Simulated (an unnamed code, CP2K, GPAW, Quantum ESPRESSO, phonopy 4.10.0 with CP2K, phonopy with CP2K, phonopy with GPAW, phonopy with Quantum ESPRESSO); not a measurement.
# RbHPbCl2 (P4/mmm): modes at Γ in several programs, part 2 of 2

Aim: the zone-centre modes of RbHPbCl2 (P4/mmm) from the forces on displaced atoms, in more than one program.

Quantum ESPRESSO 7.5; DFT PBE, plane waves, GBRV ultrasoft pseudopotentials (first level; the others are named where they enter).

So far, highest optical zone-centre mode (no LO-TO term) (cm⁻¹): step 5 (from forces to phonons, Quantum ESPRESSO PBE (own cell)) 127; step 8 (from forces to phonons, GPAW PBE (own cell)) 125.

The structure was built from a prototype and need not be the compound's stable phase.

## 10. Displaced cells, CP2K GFN1-xTB

Extended tight binding keeps a minimal basis and fitted matrix elements, to save cost against DFT; its parameters were fitted to molecules.

This step: GFN1-xTB tight binding, periodic (CP2K 2026.2).

The input, forces.py:

```python
import os
import numpy as np
from ase.io import read, write
from ase.calculators.cp2k import CP2K
from glob import glob

INP = '''&FORCE_EVAL
 &DFT
  &QS
   METHOD xTB
   EPS_DEFAULT 1E-12
   &XTB
    GFN_TYPE 1
    DO_EWALD T
    CHECK_ATOMIC_CHARGES F
   &END
  &END
  &POISSON
   &EWALD
    EWALD_TYPE SPME
    ALPHA 1.0
    GMAX 75
   &END
  &END
  &KPOINTS
   SCHEME MONKHORST-PACK 4 4 6
   GAMMA_CENTERED T
  &END
  &SCF
   EPS_SCF 1E-6
   SCF_GUESS ATOMIC
   ADDED_MOS 10
   &DIAGONALIZATION
   &END
   &MIXING
    METHOD BROYDEN_MIXING
    ALPHA 0.2
    NBUFFER 10
   &END
   &SMEAR
    METHOD FERMI_DIRAC
    ELECTRONIC_TEMPERATURE 300
   &END
  &END
 &END
&END'''

def calculator(label):
    return CP2K(command='mpirun -n 4 cp2k.psmp -s', label=label, xc=None, basis_set=None, basis_set_file=None, potential_file=None,
                pseudo_potential=None, cutoff=None, max_scf=200, poisson_solver=None, stress_tensor=False, print_level='MEDIUM', inp=INP)

forces = []
for name in sorted(glob('POSCAR-*')):
    atoms = read(name, format='vasp')
    atoms.calc = calculator(name.replace('POSCAR', 'disp'))
    forces.append(atoms.get_forces())
    print(name, 'energy', round(atoms.get_potential_energy(), 6), 'eV  largest force', round(float(abs(forces[-1]).max()), 5), 'eV/A', flush=True)
    atoms.calc.close()
np.save('forces.npy', np.array(forces))
```

The input, POSCAR:

```
Rb Pb Cl H 
 1.0000000000000000
     5.7815001999999991    0.0000000000000000    0.0000000000000000
     0.0000000000000000    5.7815001999999991    0.0000000000000000
     0.0000000000000000    0.0000000000000000    4.5956953999999994
 Rb  Pb  Cl  H  
   1   1   2   1
Direct
  0.0000000000000000  0.0000000000000000  0.0000000000000000
  0.5000000000000000  0.5000000000000000  0.5000000000000000
  0.5000000000000000  0.0000000000000000  0.5000000000000000
  0.0000000000000000  0.5000000000000000  0.5000000000000000
  0.5000000000000000  0.5000000000000000  0.0000000000000000
```

The input, displace.py:

```python
import phonopy
from phonopy.interface.calculator import read_crystal_structure, write_supercells_with_displacements

cell, info = read_crystal_structure('POSCAR', interface_mode='vasp')
ph = phonopy.Phonopy(cell, supercell_matrix=[1, 1, 1], primitive_matrix='P')
ph.generate_displacements(distance=0.03)
write_supercells_with_displacements('vasp', ph.supercell, ph.supercells_with_displacements)
ph.save('phonopy_disp.yaml')
print(len(ph.supercells_with_displacements), 'displaced supercells of', len(ph.supercell), 'atoms')
```

The run is started by

```sh
python displace.py
python forces.py
```

Numbers from this step:

| Property | Result |
| --- | --- |
| net force left over, by displaced cell | 0, 0, 0, 0 eV/Å |

The largest force components lie between 0.027 and 0.10 eV/Å.

## 11. Force constants by phonopy, CP2K GFN1-xTB

The input, phonons.py:

```python
import numpy as np
import phonopy

ph = phonopy.load('phonopy_disp.yaml', produce_fc=False, is_nac=False)
f = np.load('forces.npy')
ph.forces = f - f.mean(axis=1, keepdims=True)
ph.produce_force_constants()
ph.symmetrize_force_constants()
ph.run_qpoints([[0, 0, 0]])
print('THz', np.round(ph.qpoints.frequencies[0], 3))
ph.set_irreps([0, 0, 0], degeneracy_tolerance=0.05)
ph.show_irreps()
```

The run is started by

```sh
python phonons.py
```

Worked out from the results:

| Quantity | Value |
| --- | --- |
| highest optical zone-centre mode (no LO-TO term) | 86.4 cm⁻¹ |
| lowest optical zone-centre mode | -1233 cm⁻¹ |

No LO-TO term; unit eigenvectors of the mass-weighted matrix. The modes at Γ (shares of kinetic energy by element, %) (negative means imaginary):

```
mode  frequency (cm⁻¹)  Rb %  Pb %  Cl %  H %
   1           -1233.2     0     0     0  100
   2            -689.8     0     0     0  100
   3            -689.8     0     0     0  100
   4            -121.6    17     0    83    0
   5            -121.6    17     0    83    0
   6             -62.0    57    13    30    0
   7             -62.0    57    13    30    0
   8               0.0    23    57    19    0
   9               0.0    23    57    19    0
  10               0.0    23    57    19    0
  11              30.2    60    36     3    0
  12              80.4    16     6    77    0
  13              80.8     0     0   100    0
  14              86.4     2    30    68    0
  15              86.4     2    30    68    0
```

The highest optical mode goes from 127 cm⁻¹ in the first level to 86 cm⁻¹ in the same cell, which was relaxed with PBE and not with GFN1-xTB.

## 12. The two compared: Quantum ESPRESSO PBE GBRV ultrasoft 40 (own cell) and CP2K GFN1-xTB

Modes are paired by rank here, not by symmetry.

Worked out from the results:

- root-mean-square difference: 101.5 cm⁻¹
- largest difference: 143.9 cm⁻¹

Mode numbers are those of the first run; the acoustic modes at Γ are left out. Frequencies side by side, by row:

```
q (reciprocal lattice)  mode  Quantum ESPRESSO PBE GBRV ultrasoft 40 (own cell) (cm⁻¹)  CP2K GFN1-xTB (cm⁻¹)
                 0 0 0     1                                                     -1099                 -1233
                 0 0 0     2                                                    -550.5                -689.8
                 0 0 0     3                                                    -550.5                -689.8
                 0 0 0     7                                                     22.29                -121.6
                 0 0 0     8                                                     22.29                -121.6
                 0 0 0     9                                                     36.33                -61.99
                 0 0 0    10                                                      40.4                -61.99
                 0 0 0    11                                                     46.59                  30.2
                 0 0 0    12                                                     46.59                  80.4
                 0 0 0    13                                                     56.08                 80.76
                 0 0 0    14                                                     126.7                  86.4
                 0 0 0    15                                                     126.7                  86.4
```

The largest difference on the solved modes is 143.9 cm⁻¹, 13 % of the first level's largest frequency in size, between 22 and 122i cm⁻¹ as paired by rank.

## 13. The ladder

Results are set side by side.

Optical modes at the zone centre, no LO-TO term. Levels:

```
                                            level  volume (Å³/atom)  highest (cm⁻¹)  median (cm⁻¹)  lowest optical (cm⁻¹)  imaginary modes
Quantum ESPRESSO PBE GBRV ultrasoft 40 (own cell)             30.72           126.7           38.4                  -1099                3
                          GPAW PBE 650 (own cell)             30.48           125.2           39.9                 -973.4                3
                                    CP2K GFN1-xTB             30.72            86.4            -62                  -1233                7
```

The highest mode spans 86.4 to 126.7 cm⁻¹ over the rows.

## 14. Outcome

- space group after relaxation: P4/mmm
- highest and lowest optical mode, Quantum ESPRESSO PBE GBRV ultrasoft 40 (own cell): 127 and -1099 cm⁻¹
- highest and lowest optical mode, GPAW PBE 650 (own cell): 125 and -973 cm⁻¹
- highest and lowest optical mode, CP2K GFN1-xTB: 86 and -1233 cm⁻¹
- highest optical zone-centre mode (no LO-TO term) (first level): 126.7 cm⁻¹

With Quantum ESPRESSO PBE the optical modes of RbHPbCl2 at the zone centre run from 1099i to 127 cm⁻¹, so the structure is a saddle point at this level. Without the LO-TO term the highest polar mode is the transverse one. In the first level's cell, CP2K GFN1-xTB misses Quantum ESPRESSO PBE GBRV ultrasoft 40 by 9.2 % of its largest frequency in size (root mean square). Each in its own relaxed cell, GPAW PBE 650 misses Quantum ESPRESSO PBE GBRV ultrasoft 40 by 3.5 % of its largest frequency in size (root mean square). GPAW PBE 650 (own cell) and CP2K GFN1-xTB stand 12 % apart by the same measure. Imaginary modes count as negative numbers here; near zero a small change of the force constants moves a frequency far, so these shares overstate differences in soft modes and another measure could rank the levels otherwise. Where modes are paired by rank, a crossing of modes can hide larger changes than these shares show. Every level has imaginary modes at the zone centre, so this structure is a saddle point. No LO-TO term was added to the displaced-cell results, so polar modes near Γ lack their splitting. Fitted and semiempirical models are trusted only near the systems that they were fitted to. These are harmonic frequencies at zero temperature: anharmonic shifts and linewidths and thermal expansion are left out. Spin-orbit coupling is left out, which can matter for the heavy elements here. The structure is a hypothetical one, built on a prototype.

[Host names and launcher messages were left out of these logs when they were recorded.]

[Logs are printed without paths, hosts, clocks, repeated set-up lines and the standing remarks that a program may print on its own settings, such as how far it seeks lower states.]

[Hosts, paths, dates, database ids (printed as entryN), source tags and the programs' standing remarks are cut or masked in the printed files.]
